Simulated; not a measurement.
# InAs monolayer: optical mode 1 A1 against strain, fitted and tested on a withheld row

System: InAs monolayer, 1 In and 1 As in the cell. From the study “InAs monolayer: modes against biaxial strain in the plane of the sheet”.

Method: DFT PBE, scalar-relativistic, plane waves, PAW; PAW set soft_1. Settings shared by all rows: cutoff 420 eV, 9×9×1 k-mesh. At strain (%) 5 the gap on the mesh is under 0.05 eV, where mesh and smearing no longer suit, so this member is left out. These are harmonic frequencies at zero temperature: anharmonic shifts, linewidths and thermal expansion are left out. The starting cell was built on a prototype and not taken from a measurement. Only the zone centre was solved, so an instability at another wavevector cannot show here. In a sheet the LO-TO splitting vanishes at the zone centre, so no such term is missing here.

Optical modes are counted from below at rest and tracked from member to member by their patterns, and modes that stay within 0.3 cm⁻¹ of each other stand once; labels, where given, are those at rest; members with a gap under 0.05 eV are left out; the cell is clamped and the atoms are relaxed.

Computed values, one withheld:

```csv
strain (%),optical mode 1 A1 (cm⁻¹)
-3,132.56
-2,127.78
-1,123.57
0,120.00
1,?
2,114.49
3,112.46
4,111.01
```

Q: Choose a law, fit it, and give the withheld optical mode 1 A1 (strain = 1 %).

**Law.** A mode that keeps its pattern shifts smoothly with strain, linearly at first; a cubic holds the slope and its change. In symbols, ω = c0 + c1 x + c2 x² + c3 x³, x in %, with optical mode 1 A1 in cm⁻¹.

**Fit.** Least squares on 7 rows gives c0 = 119.994, c1 = -3.3097, c2 = 0.28122 and c3 = -0.0039756.

```csv
strain (%),computed,fit,computed − fit
-3,132.56,132.561,-0.001
-2,127.78,127.770,0.010
-1,123.57,123.589,-0.019
0,120.00,119.994,0.006
2,114.49,114.468,0.022
3,112.46,112.489,-0.029
4,111.01,111.000,0.010
```

At zero strain the mode shifts by -3.31 cm⁻¹, or -2.76 %, for each percent of strain.

**Prediction.** At strain = 1 % the law predicts 116.962 cm⁻¹. The computed value is 116.96 cm⁻¹, within one unit of its last digit of the prediction. The row lies between fitted rows, so this is an interpolation. The miss is of the size of the rounding of the printed values.

Wall times in the study that this comes from, which may hold more runs than are used here (PBE, InAs, 2 atoms, k-mesh 9×9×1, cutoff 420 eV), all on 8 threads of Intel Xeon Platinum 8581C at 2.30GHz (Emerald Rapids), shared host:

| run | runs | wall time |
| --- | --- | --- |
| cell relaxation | 2 | 4.1 to 4.3 s each |
| DFPT phonons | 8 | 9.1 to 11 s each |
| relaxation of atoms | 7 | 3.3 to 4.4 s each |

[Logs are printed without paths, hosts, clocks, repeated set-up lines and the standing remarks that a program may print on its own settings, such as how far it seeks lower states.]

[Hosts, paths, dates, database ids (printed as entryN), source tags and the programs' standing remarks are cut or masked in the printed files.]
